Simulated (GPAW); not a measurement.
**Ballistic transport through a Li chain with a Cl atom on top of one atom, from relaxation to T(E)**

How well does a Li chain with a Cl atom on top of one atom conduct once its atoms have relaxed, and how much do cheaper levels lose?

Method: GPAW LCAO, PAW setups; relaxation of the junction within the symmetry of its start, lead ends held, in the first sound run; inputs show where later runs differ, in GPAW 26.7.0.

This is a report of a sequence of runs, with most program output left out.

### Step 1. The starting structure

The cell holds 14 atoms: 13 Li and 1 Cl. Cell: a = 9.000 Å, b = 9.000 Å, c = 38.350 Å, α = 90.0°, β = 90.0°, γ = 90.0°. Regions: left lead, 6 atoms (6 Li); channel, 2 atoms (1 Li and 1 Cl); right lead, 6 atoms (6 Li). Vacuum lies along a and b. The structure is stacked along c, and the current runs across the ab planes.

### Step 2. Relaxing the atoms

Transmission follows bond lengths closely, so the atoms between the held lead ends are relaxed first, within whatever symmetry the start has.

The input, run.py:

```python
import json
from ase import Atoms
from ase.constraints import FixAtoms
from ase.optimize import BFGS
from gpaw import GPAW, FermiDirac

device = Atoms(
    ['Li', 'Li', 'Li', 'Li', 'Li', 'Li', 'Li', 'Cl', 'Li', 'Li', 'Li', 'Li', 'Li', 'Li'],
    positions=[
        [4.50000, 4.50000, 1.47500],
        [4.50000, 4.50000, 4.42500],
        [4.50000, 4.50000, 7.37500],
        [4.50000, 4.50000, 10.32500],
        [4.50000, 4.50000, 13.27500],
        [4.50000, 4.50000, 16.22500],
        [4.50000, 4.50000, 19.17500],
        [6.64880, 4.50000, 19.17500],
        [4.50000, 4.50000, 22.12500],
        [4.50000, 4.50000, 25.07500],
        [4.50000, 4.50000, 28.02500],
        [4.50000, 4.50000, 30.97500],
        [4.50000, 4.50000, 33.92500],
        [4.50000, 4.50000, 36.87500]],
    cell=[[9.0, 0.0, 0.0], [0.0, 9.0, 0.0], [0.0, 0.0, 38.35]],
    pbc=True)

device.set_constraint(FixAtoms([0, 1, 2, 3, 4, 9, 10, 11, 12, 13]))
device.calc = GPAW(mode='lcao', basis='dzp', xc='PBE', h=0.18,
                   kpts={'size': (1, 1, 2), 'gamma': True},
                   symmetry={'tolerance': 1e-3, 'extra_ids': [1, 1, 1, 1, 1, 0, 0, 0, 0, 1, 1, 1, 1, 1]},
                   occupations=FermiDirac(0.1), maxiter=250,
                   mixer=dict(beta=0.1, nmaxold=8, weight=100.0),
                   convergence=dict(density=0.0001), txt='relax.txt')
path = []
opt = BFGS(device, maxstep=0.15)
opt.attach(lambda: path.append((device.get_potential_energy(), device.positions.tolist(), device.get_forces().tolist())))
relaxed = bool(opt.run(fmax=0.05, steps=50))
json.dump(dict(relaxed=relaxed, path=path, positions=device.positions.tolist(), moments=device.get_magnetic_moments().tolist(),
               forces=device.get_forces(apply_constraint=False).tolist()), open('result.json', 'w'))
```

On the command line:

```console
> OMP_NUM_THREADS=1 OPENBLAS_NUM_THREADS=1 python run.py
```

Wall time 11 min (1 thread of Arm Neoverse V1, shared host); peak memory 1.5 GiB.

Step by step (22 of 25):

```
step  energy less that of the first step (eV)  largest force (eV/Å)
   1                                   0.0000                0.7340
   2                                  -0.0107                0.6491
   3                                  -0.0437                0.6847
   4                                  -0.0507                0.3935
   6                                  -0.1736                0.7492
   7                                  -0.2922                1.0717
   8                                  -0.4077                1.2228
   9                                  -0.5109                1.3142
  10                                  -0.5906                1.2973
  11                                  -0.6487                1.1995
  12                                  -0.6963                1.0802
  14                                  -0.8925                0.3420
  15                                  -0.9117                0.3195
  16                                  -0.9182                0.3129
  17                                  -0.9280                0.3009
  18                                  -0.9380                0.2898
  19                                  -1.0151                0.4911
  20                                  -1.0798                0.5794
  22                                  -1.1476                0.3781
  23                                  -1.1640                0.1622
  24                                  -1.1659                0.0615
  25                                  -1.1662                0.0484
```

The atoms that moved most (Å):

```
atom      dx     dy      dz  length
 Li9   1.109  0.000  -0.550   1.238
 Li6   1.109  0.000   0.550   1.238
 Li7  -1.031  0.000   0.000   1.031
 Cl8  -0.932  0.000   0.000   0.932
```

The relaxation lowered the energy of the cell by 1.17 eV (energies extrapolated to zero smearing; the optimiser's log prints free energies). The largest force left on a free atom is 0.048 eV/Å.

### Step 3. Double-zeta polarised basis

The script solves lead and junction separately, takes H and S in the orbital basis, and joins semi-infinite leads through their self-energies; the dzp basis is the working standard.

This step: GPAW LCAO, PAW setups; Landauer transmission from Green's functions with principal layers (ASE), zero bias (GPAW 26.7.0).

The input, run.py:

```python
import json
import numpy as np
from ase import Atoms
from ase.transport.calculators import TransportCalculator
from gpaw import GPAW, FermiDirac
from gpaw.lcao.tools import get_lcao_hamiltonian
from scipy.linalg import eigh

# The junction with lead layers at both ends, along the third cell vector
device = Atoms(
    ['Li', 'Li', 'Li', 'Li', 'Li', 'Li', 'Li', 'Cl', 'Li', 'Li', 'Li', 'Li', 'Li', 'Li'],
    positions=[
        [4.50000, 4.50000, 1.47500],
        [4.50000, 4.50000, 4.42500],
        [4.50000, 4.50000, 7.37500],
        [4.50000, 4.50000, 10.32500],
        [4.50000, 4.50000, 13.27500],
        [5.60857, 4.50000, 16.77538],
        [3.46918, 4.50000, 19.17500],
        [5.71666, 4.50000, 19.17500],
        [5.60857, 4.50000, 21.57462],
        [4.50000, 4.50000, 25.07500],
        [4.50000, 4.50000, 28.02500],
        [4.50000, 4.50000, 30.97500],
        [4.50000, 4.50000, 33.92500],
        [4.50000, 4.50000, 36.87500]],
    cell=[[9.0, 0.0, 0.0], [0.0, 9.0, 0.0], [0.0, 0.0, 38.35]],
    pbc=True)

# One principal layer of the lead: the first 3 atoms of the device
lead = Atoms(
    ['Li', 'Li', 'Li'],
    positions=[
        [4.50000, 4.50000, 1.47500],
        [4.50000, 4.50000, 4.42500],
        [4.50000, 4.50000, 7.37500]],
    cell=[[9.0, 0.0, 0.0], [0.0, 9.0, 0.0], [0.0, 0.0, 8.85]],
    pbc=True)

settings = dict(mode='lcao', basis='dzp', xc='PBE', h=0.2,
                occupations=FermiDirac(0.1), maxiter=250,
                mixer=dict(beta=0.1, nmaxold=8, weight=100.0),
                convergence=dict(density=0.0001))
energies = np.arange(-2, 2 + 1e-9, 0.025)
eta = 0.0001
n1, n2 = 1, 1
# k and -k transmit alike, so half of the mesh across the current serves
mesh = [(i, j) for i in range(n1) for j in range(n2) if (i, j) <= (-i % n1, -j % n2)]
weights = np.array([1 if (i, j) == (-i % n1, -j % n2) else 2 for i, j in mesh]) / (n1 * n2)

# [... helper functions left out ...]
fermi_lead = ground_state(lead, (1, 1, 13), 'lead.txt')
fermi_device = ground_state(device, (1, 1, 2), 'device.txt')
# [... loop over the mesh left out, but for ...]
        # Shift the lead onto the potential of the device's first layer
        shift = ((H[:, 0, 0] - H0[:, 0, 0]) / S0[0, 0]).real.mean()
# [...]
kT = 8.617333e-5 * 300
bias = [0.1, 0.2, 0.5, 1.0, 1.5, 2.0]
# [... integrals and printing left out ...]
```

Wall time 40 s (1 thread); peak memory 1.1 GiB.

Numbers from this step:

```
conductance                                             : 0.8504 G₀
thermopower                                             : -5.080 μV/K
largest coupling past the next principal layer          : 1.28e-8 eV
largest misfit of the first principal layer             : 0.01128 eV
shift that aligns the lead                              : -8.12e-4 eV
basis functions of the junction                         : 78
basis functions of a principal layer                    : 15
transmission at the Fermi level (one spin)              : 0.8545
open channels of the lead at the Fermi level (one spin) : 1
```

One spin. The transmission, zone mean by energy, zero at the Fermi level:

energy (eV), transmission, zone mean and a bar:
```
   -2.000      0.000 
   -1.900      0.000 
   -1.800      0.000 
   -1.700      0.000 
   -1.600      0.000 
   -1.500      0.000 
   -1.400      0.000 
   -1.300      0.000 
   -1.200      0.000 
   -1.100      0.000 
   -1.000      0.000 
   -0.900      0.000 
   -0.800      0.000 
   -0.700      0.084 ###
   -0.600      0.138 ####
   -0.500      0.209 ######
   -0.400      0.321 ##########
   -0.300      0.477 ##############
   -0.200      0.646 ###################
   -0.100      0.777 #######################
    0.000      0.855 ##########################
    0.100      0.896 ###########################
    0.200      0.922 ############################
    0.300      0.945 ############################
    0.400      0.971 #############################
    0.500      0.993 ##############################
    0.550      0.998 ##############################
    0.600      0.993 ##############################
    0.700      0.932 ############################
    0.800      0.773 #######################
    0.900      0.536 ################
    1.000      0.308 #########
    1.100      0.150 #####
    1.200      0.063 ##
    1.300      0.022 #
    1.400      0.005 
    1.500      0.000 
    1.600      0.001 
    1.700      0.003 
    1.800      0.006 
    1.900      0.007 
    2.000      0.008
```

Crossings of the lead's bands, unfolded to its shortest repeat. The open channels, zone mean by energy, zero at the Fermi level:

```
energy (eV)  open channels, zone mean
     -0.800                         0
     -0.700                         1
     -0.600                         1
     -0.500                         1
     -0.400                         1
     -0.300                         1
     -0.200                         1
     -0.100                         1
      0.000                         1
      0.100                         1
      0.200                         1
      0.300                         1
      0.400                         1
      0.500                         1
      0.600                         1
      0.700                         1
      0.800                         1
      0.900                         1
      1.000                         1
      1.100                         1
      1.200                         1
      1.300                         1
      1.400                         1
      1.500                         1
      1.600                         1
      1.700                         1
      1.800                         1
      1.900                         1
      2.000                         1
```

Not self-consistent under bias; the bias window is split evenly. Table of current through one cell, from the zero-bias transmission by bias:

```
bias (V)  current through one cell, from the zero-bias transmission (μA)
   0.100                                                            6.58
   0.200                                                            13.1
   0.500                                                            31.6
   1.000                                                            57.4
   1.500                                                            78.4
   2.000                                                            90.0
```

The transmission of the three most open eigenchannels by energy, zero at the Fermi level:

```
energy (eV)  channel 1  channel 2 = channel 3
     -0.800    1.8e-10                      0
     -0.700     0.0844                      0
     -0.600      0.138                      0
     -0.500      0.209                      0
     -0.400      0.321                      0
     -0.300      0.477                      0
     -0.200      0.646                      0
     -0.100      0.777                      0
      0.000      0.855                      0
      0.100      0.896                      0
      0.200      0.922                      0
      0.300      0.945                      0
      0.400      0.971                      0
      0.500      0.993                      0
      0.600      0.993                      0
      0.700      0.932                      0
      0.800      0.773                      0
      0.900      0.536                      0
      1.000      0.308                      0
      1.100      0.150                      0
      1.200     0.0629                      0
      1.300     0.0215                      0
      1.400    0.00480                      0
      1.500     1.6e-4                      0
      1.600     7.9e-4                      0
      1.700    0.00320                      0
      1.800    0.00560                      0
      1.900    0.00718                      0
      2.000    0.00757                      0
```

Couplings past the next layer reach 1.3e-8 eV, small enough to drop; the matrix elements of the cell's first layer differ from the bulk lead's by up to 0.011 eV. That layer keeps its own values in the calculation, and only beyond it is the lead taken as perfect. The Fermi levels of lead and junction count from different zeros of potential, one for each periodic cell; with both set to zero, the small remaining shift is what aligns them. By hand: G = 0.8504 × 77.48 μS = 65.9 μS, a resistance of 15.2 kΩ; at 0.1 V a linear junction would pass 6.59 μA, and the integral over the bias window gives 6.58 μA. Mott's formula, S = -(π²/3)(k_B²T/e) d ln T/dE, has the prefactor 7.33 μV/K·eV at 300 K; T = 0.8395 at -0.025 eV and 0.8673 at 0.025 eV give a slope of 0.651 per eV and S = -4.77 μV/K, beside -5.08 μV/K from the thermal integral, which interpolates the same grid.

### Step 4. Single-zeta polarised basis

One radial function a shell plus polarisation makes the matrices smaller; the question is what that costs.

run.py: that of step 3 with these lines changed.

```diff
@@ -39,3 +39,3 @@
 
-settings = dict(mode='lcao', basis='dzp', xc='PBE', h=0.2,
+settings = dict(mode='lcao', basis='szp(dzp)', xc='PBE', h=0.2,
                 occupations=FermiDirac(0.1), maxiter=250,
```

Elapsed: 40 s, on 1 thread; peak memory 1.1 GiB.

Numbers from this step:

- conductance: 0.8283 G₀
- thermopower: -6.771 μV/K
- largest coupling past the next principal layer: 1.26e-8 eV
- largest misfit of the first principal layer: 0.01457 eV
- shift that aligns the lead: -0.001289 eV
- basis functions of the junction: 61
- basis functions of a principal layer: 12
- transmission at the Fermi level (one spin): 0.8327

One spin. The transmission, zone mean by energy, zero at the Fermi level:

```
energy (eV)  transmission, zone mean
     -2.000                        0
     -1.800                        0
     -1.600                        0
     -1.400                        0
     -1.200                        0
     -1.000                        0
     -0.800                  2.9e-11
     -0.600                    0.126
     -0.400                    0.288
     -0.200                    0.594
      0.000                    0.833
      0.200                    0.930
      0.400                    0.989
      0.475                    0.998
      0.600                    0.963
      0.800                    0.657
      1.000                    0.219
      1.200                   0.0331
      1.400                   5.7e-4
      1.600                  0.00273
      1.800                  0.00680
      2.000                  0.00701
```

Crossings of the lead's bands, unfolded to its shortest repeat. Open channels, zone mean against energy, zero at the Fermi level:

(Unchanged from step 3.)

Not self-consistent under bias; the bias window is split evenly. The current through one cell, from the zero-bias transmission by bias:

```
bias (V)  current through one cell, from the zero-bias transmission (μA)
   0.100                                                            6.41
   0.200                                                            12.7
   0.500                                                            30.7
   1.000                                                            56.1
   1.500                                                            76.2
   2.000                                                            85.7
```

The transmission of the three most open eigenchannels by energy, zero at the Fermi level:

```
energy (eV)  channel 1  channel 2 = channel 3
     -0.800    2.9e-11                      0
     -0.600      0.126                      0
     -0.400      0.288                      0
     -0.200      0.594                      0
      0.000      0.833                      0
      0.200      0.930                      0
      0.400      0.989                      0
      0.600      0.963                      0
      0.800      0.657                      0
      1.000      0.219                      0
      1.200     0.0331                      0
      1.400     5.7e-4                      0
      1.600    0.00273                      0
      1.800    0.00680                      0
      2.000    0.00701                      0
```

The conductance, 0.828 G₀, lies 2.6 % below that of the dzp run.

### Step 5. Minimal basis

The minimal basis is the cheapest rung: no second zeta and no polarisation.

run.py: that of step 4 with these lines changed.

```diff
@@ -39,3 +39,3 @@
 
-settings = dict(mode='lcao', basis='szp(dzp)', xc='PBE', h=0.2,
+settings = dict(mode='lcao', basis='sz(dzp)', xc='PBE', h=0.2,
                 occupations=FermiDirac(0.1), maxiter=250,
```

Wall time 24 s (1 thread); peak memory 1 GiB.

This step gave:

```yaml
conductance: 0.9389 G₀
thermopower: -5.128 μV/K
largest_coupling_past_the_next_principal_layer: 1.25e-8 eV
largest_misfit_of_the_first_principal_layer: 0.005562 eV
shift_that_aligns_the_lead: -1.98e-5 eV
basis_functions_of_the_junction: 17
basis_functions_of_a_principal_layer: 3
transmission_at_the_fermi_level_one_spin: 0.9429
```

One spin. The transmission, zone mean by energy, zero at the Fermi level:

```
energy (eV)  transmission, zone mean
     -2.000                        0
     -1.900                        0
     -1.800                        0
     -1.700                        0
     -1.600                        0
     -1.500                        0
     -1.400                        0
     -1.300                        0
     -1.200                        0
     -1.100                        0
     -1.000                   0.0505
     -0.900                   0.0932
     -0.800                    0.136
     -0.700                    0.193
     -0.600                    0.267
     -0.500                    0.368
     -0.400                    0.490
     -0.300                    0.624
     -0.200                    0.751
     -0.100                    0.860
      0.000                    0.943
      0.100                    0.991
      0.150                    0.998
      0.200                    0.991
      0.300                    0.930
      0.400                    0.809
      0.500                    0.650
      0.600                    0.481
      0.700                    0.327
      0.800                    0.199
      0.900                    0.103
      1.000                   0.0387
      1.100                  0.00613
      1.200                   9.8e-4
      1.300                   0.0164
      1.400                   0.0435
      1.500                   0.0733
      1.600                   0.0991
      1.700                    0.117
      1.800                    0.126
      1.900                    0.127
      2.000                    0.121
```

The conductance, 0.939 G₀, lies 10 % above that of the dzp run.

(Part 1 of 2 ends here.)

[Logs are printed without paths, hosts, clocks, repeated set-up lines and the standing remarks that a program may print on its own settings, such as how far it seeks lower states.]

[Hosts, paths, dates, database ids (printed as entryN), source tags and the programs' standing remarks are cut or masked in the printed files.]
